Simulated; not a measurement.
**Li2SbCN (built on the sites of a database entry of Li2CN2): phonon inputs changed**

Which inputs matter for the phonons of Li2SbCN (built on the sites of a database entry of Li2CN2), and which break the run?

Method: DFT PBEsol, scalar-relativistic, plane waves, norm-conserving pseudopotentials.

The structure was built from a prototype and need not be the compound's stable phase.

### Step 1. Starting point

Symmetry: I4mm, No. 107, tetragonal system. Conventional cell: a = 5.041 Å, b = 5.041 Å, c = 9.828 Å, α = 90.00°, β = 90.00°, γ = 90.00°. Nearest to Li lie 2 N at 2.64 Å and 2 Sb at 2.68 Å. C has 1 N at 1.19 Å and 1 Sb at 2.05 Å nearest. Nearest to Sb lie 1 C at 2.05 Å. Nearest to N lie 1 C at 1.19 Å. Farther neighbours and most contacts between anions are not listed.

### Step 2. Zone-centre response

The cell comes from relaxations at this level that are not shown. The zone centre is the only wavevector solved here; it holds the modes that light can see, as far as symmetry allows. The response to a homogeneous field gives the Born charges and the dielectric tensor, and its change with displacement the Raman tensors.

input.yaml reads:

```yaml
crystal:
  lattice:
    - [-2.5206446099, 2.5206446099, 4.9141274656]
    - [2.5206446099, -2.5206446099, 4.9141274656]
    - [2.5206446099, 2.5206446099, -4.9141274656]
  atoms:
    - { symbol: Li, position: [0.7627376927, 0.2627376927, 0.5] }
    - { symbol: Li, position: [0.2627376927, 0.7627376927, 0.5] }
    - { symbol: C, position: [-0.0377027011, -0.0377027011, 0.0] }
    - { symbol: Sb, position: [0.1710948237, 0.1710948237, 0.0] }
    - { symbol: "N", position: [0.8411324917, 0.8411324917, 0.0] }
kpoints:
  mp_grid: { grid: [8, 8, 8] }
hamiltonian:
  xc: pbesol
  pseudopotentials: { kind: nc }
scf:
  occupations: { method: fixed }
output:
  eigenvalues: true
phonons:
  method: dfpt
  dielectric: true
  rigid_motions: translations
  raman: true
```

The run is started by

```
> dft run input.yaml --threads 4 --pin off --max-ram 14336MiB --backend cpu --events-out ev --progress --plain --runs-dir out
```

Numbers of over 12 decimals in the logs are rounded to 6 here.

The log of the run:

```text
Engine: dft, aarch64-unknown-linux-gnu
Pseudopotentials: kind: nc
Pseudopotential: Li, nc, valence charge 3, recommended cutoff 1006.821291 eV (normal), Li.nc.paw (PseudoDojo's, or run here from an input of PseudoDojo's: the run reads no file of this project's for it)
Pseudopotential: C, nc, valence charge 4, recommended cutoff 1115.666836 eV (normal), C.nc.paw (PseudoDojo's, or run here from an input of PseudoDojo's: the run reads no file of this project's for it)
Pseudopotential: Sb, nc, valence charge 15, recommended cutoff 1088.45545 eV (normal), Sb.nc.paw (PseudoDojo's, or run here from an input of PseudoDojo's: the run reads no file of this project's for it)
Pseudopotential: N, nc, valence charge 5, recommended cutoff 1142.878222 eV (normal), N.nc.paw (PseudoDojo's, or run here from an input of PseudoDojo's: the run reads no file of this project's for it)
Functional definition: PBEsol
  exchange = pbesol_x
  correlation = pbesol_c
Crystal: 5 atoms, lattice volume = 124.891 Å³
Basis set: ecut = 1142.878222 eV, 10927 PW (Γ), exchange–correlation on 144×144×144 points (8 copies of the dense FFT grid, shifted against one another)
Bands: 20, of which v1, the nominal top of the filled ones, is band 15 counted from 1 (14 counted from 0)
Symmetry: 8 space group operations
k-points: 260 of 512 (irreducible under 1 space group operation, time reversal used)
Non-local potential: Li, projectors of the file, l = 0: 2, l = 1: 2
Non-local potential: C, projectors of the file, l = 0: 2, l = 1: 2
Non-local potential: Sb, projectors of the file, l = 0: 2, l = 1: 2, l = 2: 2, l = 3: 2
Non-local potential: N, projectors of the file, l = 0: 2, l = 1: 2
Initial density: superposition of atomic densities (chi_scale 0.1, normalization cell, long waves kept (reshape's long-wave potential 0.01 eV rms))
Initial wavefunctions: pseudopotential atomic-orbital guess
Functional: x = pbesol(κ = 0.804, μ = 0.123457), c = pbesol(β = 0.046)
SCF iter   1: F=—  HF=-3305.326338 eV  |F-HF|=—  |Δ(HF+E_count)|=         —  Δρ=5.05e-2  dr2=4.31e0  ethr=3.10e-3  ⟨swp⟩=5.0  Hψ=23938  notcnv=0  defer=501
preconditioner: auto → none  [insulator: Δε(μ)=2.730 eV  Ē_g=8.484 eV  n_scr=14 (ndim 8)  ℏωp=12.4 eV  f_vac=0.069  ε∞_Penn≈3.1]
SCF iter   2: F=—  HF=-3303.821511 eV  |F-HF|=—  |Δ(HF+E_count)|=    1.50e0  Δρ=2.28e-2  dr2=6.29e-1  ethr=3.10e-3  ⟨swp⟩=3.8  Hψ=12821  notcnv=0  defer=615
SCF iter   3: F=—  HF=-3303.700553 eV  |F-HF|=—  |Δ(HF+E_count)|=   1.21e-1  Δρ=1.08e-2  dr2=2.29e-1  ethr=2.10e-3  ⟨swp⟩=3.0  Hψ=12147  notcnv=0  defer=573
SCF iter   4: F=—  HF=-3303.649270 eV  |F-HF|=—  |Δ(HF+E_count)|=   5.13e-2  Δρ=3.35e-3  dr2=1.07e-2  ethr=7.64e-4  ⟨swp⟩=3.0  Hψ=7728  notcnv=0  defer=724
SCF iter   5: F=—  HF=-3303.651023 eV  |F-HF|=—  |Δ(HF+E_count)|=   1.75e-3  Δρ=1.95e-3  dr2=4.94e-3  ethr=3.58e-5  ⟨swp⟩=3.0  Hψ=10411  notcnv=0  defer=774
SCF iter   6: F=—  HF=-3303.650707 eV  |F-HF|=—  |Δ(HF+E_count)|=   3.17e-4  Δρ=6.69e-4  dr2=3.49e-4  ethr=1.65e-5  ⟨swp⟩=3.0  Hψ=7850  notcnv=0  defer=777
SCF iter   7: F=—  HF=-3303.650989 eV  |F-HF|=—  |Δ(HF+E_count)|=   2.82e-4  Δρ=1.10e-4  dr2=1.09e-5  ethr=1.16e-6  ⟨swp⟩=2.0  Hψ=6998  notcnv=0  defer=774
SCF iter   8: F=—  HF=-3303.651003 eV  |F-HF|=—  |Δ(HF+E_count)|=   1.41e-5  Δρ=2.26e-5  dr2=5.56e-7  ethr=3.62e-8  ⟨swp⟩=2.7  Hψ=8614  notcnv=0  defer=643
SCF iter   9: F=—  HF=-3303.650893 eV  |F-HF|=—  |Δ(HF+E_count)|=   1.10e-4  Δρ=9.32e-6  dr2=8.32e-8  ethr=1.85e-9  ⟨swp⟩=2.0  Hψ=8353  notcnv=0  defer=324
SCF iter  10: F=—  HF=-3303.650893 eV  |F-HF|=—  |Δ(HF+E_count)|=   1.49e-8  Δρ=2.52e-6  dr2=3.99e-9  ethr=2.77e-10  ⟨swp⟩=2.0  Hψ=8321  notcnv=0  defer=350
SCF iter  11: F=—  HF=-3303.650893 eV  |F-HF|=—  |Δ(HF+E_count)|=   6.28e-9  Δρ=8.10e-7  dr2=3.00e-10  ethr=1.33e-11  ⟨swp⟩=2.0  Hψ=8320  notcnv=0  defer=354
SCF iter  12: F=-3303.650893 eV  HF=-3303.650893 eV  |F-HF|=3.68e-11  |Δ(HF+E_count)|=  8.64e-10  Δρ=1.07e-7  dr2=9.44e-12  ethr=1.00e-12  ⟨swp⟩=16.8  Hψ=39635  notcnv=0
SCF 1 converged in 12 iterations: F = -3303.650893 eV  dr2 = 9.44e-12
NSCF: frozen V_eff on 3 k-points
DFPT response loops at Γ: preconditioner auto → none (the input reference at scf.mixing.eps_inf says where Resta's filter doesn't serve); β = 0.50; Broyden in place of MSR1
── the response to a field inside a basis, on 8×8×8 k-points: an SCF that follows is theirs, and a resumed run solves both again ──
Bands: 16, of which v1, the nominal top of the filled ones, is band 15 counted from 1 (14 counted from 0)
k-points: 56 of 512 (time reversal used)
Initial density: handed on by an earlier stage of this run
Initial wavefunctions: pseudopotential atomic-orbital guess (no wavefunctions were taken with the density)
Eigensolver: Dense (56 Hₖ)
SCF iter   1: F=—  HF=-3303.641438 eV  |F-HF|=—  |Δ(HF+E_count)|=         —  Δρ=7.77e-5  dr2=1.22e-6  ethr=1.00e-1
preconditioner: auto → none  [insulator: Δε(μ)=1.889 eV  Ē_g=7.086 eV  n_scr=14 (ndim 8)  ℏωp=12.4 eV  f_vac=0.229  ε∞_Penn≈4.1]
SCF iter   2: F=—  HF=-3303.641439 eV  |F-HF|=—  |Δ(HF+E_count)|=   1.44e-6  Δρ=3.84e-5  dr2=2.62e-7  ethr=4.07e-9
SCF iter   3: F=—  HF=-3303.641440 eV  |F-HF|=—  |Δ(HF+E_count)|=   5.65e-7  Δρ=6.22e-6  dr2=7.60e-8  ethr=8.73e-10
SCF iter   4: F=—  HF=-3303.641440 eV  |F-HF|=—  |Δ(HF+E_count)|=   1.45e-8  Δρ=2.06e-6  dr2=3.35e-9  ethr=2.53e-10
SCF iter   5: F=—  HF=-3303.641440 eV  |F-HF|=—  |Δ(HF+E_count)|=   1.11e-9  Δρ=7.18e-7  dr2=6.11e-10  ethr=1.12e-11
SCF iter   6: F=-3303.641440 eV  HF=-3303.641440 eV  |F-HF|=5.91e-12  |Δ(HF+E_count)|=  3.32e-11  Δρ=2.63e-7  dr2=5.12e-11  ethr=2.04e-12
SCF 1 converged in 6 iterations: F = -3303.641440 eV  dr2 = 5.12e-11
DFPT response loops at Γ: mixed as the last ones told, above
DFPT response loops at Γ: mixed as the last ones told, above
SCF converged after 12 iterations
Free energy (F): -3303.650893 eV
Harris-Foulkes:  -3303.650893 eV  (|F-HF|=3.68e-11)
Internal energy: -3303.650893 eV  (E = F + TS)
E sigma→0 (E₀):  -3303.650893 eV
Fermi energy:    1.771622 eV
--- Per-component energies (eV) ---
  E_band       = -499.656055
  E_kinetic    = 2023.716810
  E_local      = -2744.182760  (includes V_loc(G=0)·N_el)
  E_nonlocal   = -1572.714875
  E_hartree    = 1218.181825
  E_xc         = -836.511654
  E_vxc        = -642.838824  (∫ρ·V_xc dr)
  E_ewald      = -1392.140240
  E_smearing   = -0.000000  (= −TS)
  E_closure    = -0.000000  (closes the sum)
  Σ components = -3303.650893   (vs F -3303.650893, Δ=0.00e0)
--- Band table (eV; the first three rows and the last of 260) ---
  k-point 0: bands = [... 11 lower, -2.8218, -1.7440, 1.0669, 1.0669, 4.0253, 5.3476, 5.7440, 5.7440, ... 1 higher]
  k-point 1: bands = [... 11 lower, -2.8341, -1.8245, 0.9944, 1.0998, 4.2175, 5.3815, 5.7167, 5.8017, ... 1 higher]
  k-point 2: bands = [... 11 lower, -2.8640, -2.0265, 0.8303, 1.2043, 4.6315, 4.9790, 5.6998, 6.6710, ... 1 higher]
  k-point 259: bands = [... 11 lower, -2.9616, -2.7250, 1.7716, 1.7716, 3.6251, 4.6816, 4.6816, 6.3435, ... 1 higher]
--- Phonons (Γ-DFPT): 9 representative perturbations + reference, on 260 of 512 k-points (Σ response iterations 34) ---
  k mesh reduced under 1 symmetry operation, with k and −k counted as one. Each operation leaves every solved perturbation unchanged. A smaller set is not considered because the run solves the response to a homogeneous field
  ASR residual: 3.040e-4 → 0.000e0 eV/Å²; symmetrization residual: 3.988e-6 eV/Å²
  ASR residual per site (eV/Å²): 1.59e-5 1.59e-5 7.81e-5 3.04e-4 7.80e-5
  Γ frequencies (cm⁻¹): -229.39 -229.39 0.00 0.00 0.00 82.49 82.49 193.59 210.26 355.13 355.13 446.25 446.54 446.54 1959.00
  ε∞ (high-frequency dielectric tensor):
        3.117666     0.000000     0.000000
        0.000000     3.117666     0.000000
        0.000000     0.000000     4.398997
  softest optical mode at Γ: -229.39 cm⁻¹; the repairs (sum rule, projections) moved no ω² at Γ by more than (2.03 cm⁻¹)²
  Born effective charges Z* (e; rows j = field, columns β = displacement):
    site 0:
         0.91384   -0.00000   -0.00000
        -0.00000    1.05863    0.00000
        -0.00000   -0.00000    0.88311
    site 1:
         1.05863   -0.00000   -0.00000
        -0.00000    0.91384    0.00000
        -0.00000   -0.00000    0.88311
    site 2:
        -0.49659   -0.00000    0.00000
        -0.00000   -0.49659   -0.00000
        -0.00000   -0.00000    2.95259
    site 3:
        -0.75022   -0.00000    0.00000
        -0.00000   -0.75022    0.00000
         0.00000    0.00000   -1.45991
    site 4:
        -0.72566    0.00000   -0.00000
         0.00000   -0.72566    0.00000
         0.00000   -0.00000   -3.25890
  Z* charge neutrality: 2.632e-3 e pre-enforcement
  solved inside a basis spanned on kpoints, on 8×8×8 k-points: ε∞ is read to err by 1.2e-2, Z* by 1.7e-2 e (field_mesh: kpoints solves on kpoints); Z* is corrected for what the basis lacks
  Raman tensors (in the event stream and the table raman_tensors.tsv): an entry may err by 2.5e-1 Å², one of the second-order susceptibility by 5.1e-2 pm/V (basis, points and sum rule); their sum over the sites missed zero by 7.379e-4 Å² ahead of its enforcement
  optical modes at Γ without the LO–TO term, one row a degenerate level:
      ω (cm⁻¹)  modes    IR ((D/Å)²/amu)  static Raman (Å⁴/amu)  depolarisation
       -229.39      2             8.0382                63.5363           0.750
         82.49      2             0.0866                25.0991           0.750
        193.59      1             0.0000                 2.9898           0.750
        210.26      1             5.9855               312.8543           0.047
        355.13      2             1.3161                 3.7932           0.750
        446.25      1             0.1855               125.8821           0.001
        446.54      2             6.4579                18.1044           0.750
       1959.00      1            33.6560              9019.3759           0.366
  optical modes at Γ + LO–TO along q̂ = [1.0000, 0.0000, 0.0000]:
      ω (cm⁻¹)  modes    IR ((D/Å)²/amu)  static Raman (Å⁴/amu)  depolarisation
       -229.39      1             4.0191                31.7681           0.750
       -180.81      1             3.2555                57.2520           0.750
         82.49      1             0.0433                12.5496           0.750
         84.38      1             0.0760                17.1998           0.750
        193.59      1             0.0000                 2.9898           0.750
        210.26      1             5.9855               312.8543           0.047
        355.13      1             0.6580                 1.8966           0.750
        359.60      1             0.5097                 0.2415           0.750
        446.25      1             0.1855               125.8821           0.001
        446.54      1             3.2289                 9.0522           0.750
        468.52      1             4.1082                35.3114           0.750
       1959.00      1            33.6560              9019.3759           0.366
  optical modes at Γ + LO–TO along q̂ = [0.0000, 1.0000, 0.0000]:
      ω (cm⁻¹)  modes    IR ((D/Å)²/amu)  static Raman (Å⁴/amu)  depolarisation
       -229.39      1             4.0191                31.7681           0.750
       -180.81      1             3.2555                57.2520           0.750
         82.49      1             0.0433                12.5496           0.750
         84.38      1             0.0760                17.1998           0.750
        193.59      1             0.0000                 2.9898           0.750
        210.26      1             5.9855               312.8543           0.047
        355.13      1             0.6580                 1.8966           0.750
        359.60      1             0.5097                 0.2415           0.750
        446.25      1             0.1855               125.8821           0.001
        446.54      1             3.2289                 9.0522           0.750
        468.52      1             4.1082                35.3114           0.750
       1959.00      1            33.6560              9019.3759           0.366
  optical modes at Γ + LO–TO along q̂ = [0.0000, 0.0000, 1.0000]:
      ω (cm⁻¹)  modes    IR ((D/Å)²/amu)  static Raman (Å⁴/amu)  depolarisation
       -229.39      2             8.0382                63.5363           0.750
         82.49      2             0.0866                25.0991           0.750
        193.59      1             0.0000                 2.9898           0.750
        257.97      1             5.5271               299.3583           0.011
        355.13      2             1.3161                 3.7932           0.750
        446.54      2             6.4579                18.1044           0.750
        447.16      1             0.2357               140.9113           0.002
       1992.28      1            34.0642              8818.3021           0.317
```

The job ended after 26 min (4 threads of Arm Neoverse V1, shared host; peak memory 11 GiB).

Numbers from this step:

* gap on the k-mesh: 1.853 eV
* volume per atom: 24.98 Å³
* sum-rule residual before enforcement: 3.04e-4 eV/Å²
* miss of the charge sum rule: 0.002632 e
* estimated error of the dielectric tensor: 0.01210
* estimated error of the Born charges: 0.01690 e
* point group: 4mm
* highest optical mode at the zone centre (no LO-TO term): 1959 cm⁻¹
* lowest optical zone-centre mode: -229.4 cm⁻¹
* mean high-frequency dielectric constant: 3.545
* largest Born charge (third of the trace): -1.570 e
* top of the zone-centre spectrum with the field: 1992 cm⁻¹

Without the LO-TO term. Patterns of degenerate modes are one choice out of their space. The modes at Γ (shares of kinetic energy by element, %) (negative means imaginary):

```csv
mode,frequency (cm⁻¹),symmetry,Li %,C %,Sb %,N %
1,-229.4,E,78,2,0,20
2,-229.4,E,78,2,0,20
3,0.0,acoustic,9,7,75,9
4,0.0,acoustic,9,7,75,9
5,0.0,acoustic,9,7,75,9
6,82.5,E,17,19,20,45
7,82.5,E,17,19,20,45
8,193.6,B1,100,0,0,0
9,210.3,A1,91,0,9,0
10,355.1,E,8,68,0,24
11,355.1,E,8,68,0,24
12,446.2,A1,1,35,15,48
13,446.5,E,89,4,5,2
14,446.5,E,89,4,5,2
15,1959.0,A1,0,57,0,43
```

Displacements in mode 1 (-229.4 cm⁻¹), the largest set to 1:
```
Li1  0.00  0.01  0.00
Li2  0.00  1.00  0.00
C3   0.00 -0.12  0.00
Sb4  0.00  0.00  0.00
N5   0.00 -0.36  0.00
```

Displacements in mode 7 (82.5 cm⁻¹), the largest set to 1:
```
Li1 -0.01 -0.12  0.00
Li2  0.00  0.86  0.00
C3   0.00  0.70  0.00
Sb4  0.00 -0.23  0.00
N5  -0.01  1.00  0.00
```

Before it was imposed, the acoustic sum rule was missed by 3.0e-4 eV/Å² and the charge sum rule by 0.0026 e. Small misses are needed for a sound result but don't prove that mesh and cutoff are converged. The lowest optical mode is imaginary, 229.4i cm⁻¹, so the energy falls along it.

### Step 3. Test: finite displacements in the unit cell alone

The change under test: finite displacements in the unit cell alone. Against the base run the input also has no field response, no Raman tensors and a cap on SCF iterations.

input.yaml, as its differences from that of step 2:

```diff
@@ -18,2 +18,3 @@
   occupations: { method: fixed }
+  max_iter: 90
 output:
@@ -21,5 +22,2 @@
 phonons:
-  method: dfpt
-  dielectric: true
-  rigid_motions: translations
-  raman: true
+  method: fd
```

The log of the run:

```text
Error: invalid value for `phonons.supercell`: required by the finite-displacement method on a deck with neither qmesh nor qpoints — the diagonal repeat sets the real-space truncation of the force constants; set supercell: [n1, n2, n3], or qmesh: [n1, n2, n3] to solve the wavevectors of that mesh each in its own smallest supercell, or method: dfpt for the supercell-free response
```

The job ended after 0.03 s (4 threads; peak memory 0.031 GiB).

The program refused the input before any cycle.

The program's message: “Error: invalid value for `phonons.supercell`: required by the finite-displacement method on a deck with neither qmesh nor qpoints — the diagonal repeat sets the real-space truncation of the force cons …”

The fault put into the input: finite displacements without a supercell.

### Step 4. What came out

```json
{
 "highest optical mode at the zone centre (no LO-TO term), base": "1959 cm⁻¹",
 "lowest optical zone-centre mode, base": "-229 cm⁻¹"
}
```

What this shows: With finite displacements in the unit cell alone the run was refused at the start: finite displacements without a supercell. The base run itself has imaginary modes: it ran to its end, but the structure is not a minimum. Spin-orbit coupling is left out, which can matter for the heavy elements here. The starting cell was built on a prototype and not taken from a measurement, so the phase need not exist. These are harmonic frequencies at zero temperature: anharmonic shifts, linewidths and thermal expansion are left out.

[Logs are printed without paths, hosts, clocks, repeated set-up lines and the standing remarks that a program may print on its own settings, such as how far it seeks lower states.]

[Hosts, paths, dates, database ids (printed as entryN), source tags and the programs' standing remarks are cut or masked in the printed files.]
